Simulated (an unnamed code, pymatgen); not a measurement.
**RbBiCl₆: how the pattern answers vacancies on the Cl site 3**

Space group Fm-3m (no. 225), a = 11.5786 Å.

| site | atom | x | y | z |
| --- | --- | --- | --- | --- |
| 4a | Bi | 0 | 0 | 0 |
| 4b | Rb | 1/2 | 0 | 0 |
| 24e | Cl | 0.7849 | 0 | 0 |

A made-up structure: cell and coordinates come from a r2SCAN relaxation of a made-up starting structure.

The pattern is calculated, not measured: kinematic powder X-ray diffraction, neutral independent atoms without anomalous dispersion, Lorentz-polarisation factor of an unpolarised beam without monochromator (pymatgen; no thermal factor).

Radiation: Cu Kα (mean) X-rays, λ = 1.54184 Å; lines of intensity 0.1 or more. Sites are counted in the order of the table. The series: vacancies on the Cl site 3. At x = 0.2 the mixed sites hold 0.8 Cl (multiplicity 24), and the other members scale with x.

The cell is held, so positions stay and only intensities move (strongest line of each pattern = 100). Lines of equal d are named together, the strongest family first.

```
2θ (°)      hkl  x = 0   0.02    0.2
 13.24      111   35.6   35.5   34.4
 15.30      200  100.0  100.0  100.0
 21.71      220   32.9   33.5   40.2
 25.52      311    9.2    9.3   10.6
 26.67      222    2.0    2.2    4.7
 30.89      400   30.8   30.6   28.7
 33.74      331    0.9    1.0    1.8
 34.65      420   46.0   46.2   47.6
 38.07      422   13.4   13.7   17.1
 40.48  511+333   11.4   11.3   10.5
 44.25      440   19.6   19.5   18.6
 46.40      531    8.3    8.4    8.4
 47.09  442+600   23.4   23.5   24.4
 49.81      620   11.2   11.3   12.4
 51.77      533    1.3    1.3    1.6
 52.42      622    3.1    3.2    4.6
 54.94      444    6.0    6.0    5.9
 56.78  551+711    6.7    6.7    6.3
 57.39      640   13.3   13.3   13.3
 59.77      642   11.1   11.2   12.8
 61.52  553+731    3.1    3.1    3.3
 64.37      800    2.7    2.7    2.6
 66.60  644+820   12.5   12.5   13.2
 68.80  660+822    4.4    4.5    5.2
```

Among lines that reach an intensity of 2 and stay in both lists, at x = 0.2 222 rises most in proportion (2.0 to 4.7) and 511+333 falls most (11.4 to 10.5). Each list is scaled to its own strongest line, so a change of that line moves all others; ratios of lines are what counts.

Q: Read x from I(222) = 3.86, I(511+333) = 10.75.

The ratio I(222)/I(511+333) runs 0.174 at 0, 0.194 at 0.02, 0.442 at 0.2. The sample's 0.359 interpolates to 0.154 on a logarithmic scale of the ratio; the value used was 0.15.

The same ends with neutrons of λ = 1.594 Å (no thermal factor), 2θ from 10° to 70°, the lines of either list (24 at most); a dash means under 0.1:

| 2θ (°) | hkl | x = 0 | 0.2 |
| --- | --- | --- | --- |
| 13.70 | 111 | 25.7 | 22.1 |
| 15.83 | 200 | 100.0 | 100.0 |
| 22.45 | 220 | - | 1.0 |
| 26.39 | 311 | 0.4 | 0.2 |
| 27.59 | 222 | 44.9 | 29.2 |
| 31.96 | 400 | 84.3 | 77.2 |
| 34.92 | 331 | 20.7 | 16.2 |
| 35.86 | 420 | 54.8 | 57.3 |
| 39.41 | 422 | 2.4 | 0.4 |
| 41.91 | 511+333 | 51.5 | 42.5 |
| 45.83 | 440 | 70.6 | 65.5 |
| 48.06 | 531 | 8.9 | 7.7 |
| 48.79 | 600+442 | 40.5 | 41.7 |
| 51.61 | 620 | 5.2 | 7.3 |
| 53.66 | 533 | 0.8 | 0.5 |
| 54.34 | 622 | 17.3 | 9.9 |
| 56.97 | 444 | 25.6 | 24.2 |
| 58.89 | 551+711 | 44.3 | 36.6 |
| 59.52 | 640 | 46.7 | 45.5 |
| 62.01 | 642 | 1.6 | 3.7 |
| 63.84 | 731+553 | 43.5 | 35.2 |
| 66.83 | 800 | 14.1 | 13.4 |
| 68.59 | 733 | 36.2 | 29.0 |
| 69.17 | 644+820 | 30.4 | 32.0 |

Measured cost of this study's runs, whether or not they are used above (RbBiCl6), all on 4 threads of Arm Neoverse V2, shared host:

| program | run | level | atoms | k-mesh | cutoff | runs | wall time |
| --- | --- | --- | --- | --- | --- | --- | --- |
| pymatgen | X-ray powder pattern | – | – | – | – | 3 | 1.2 s each |
| pymatgen | neutron powder pattern | – | – | – | – | 2 | 1.2 s each |
| unnamed code | cell relaxation | r2SCAN | 8 | 5×5×5 | 500 eV | 1 | 27 s |

[Logs are printed without paths, hosts, clocks, repeated set-up lines and the standing remarks that a program may print on its own settings, such as how far it seeks lower states.]

[A formula made up here can match a known compound.]
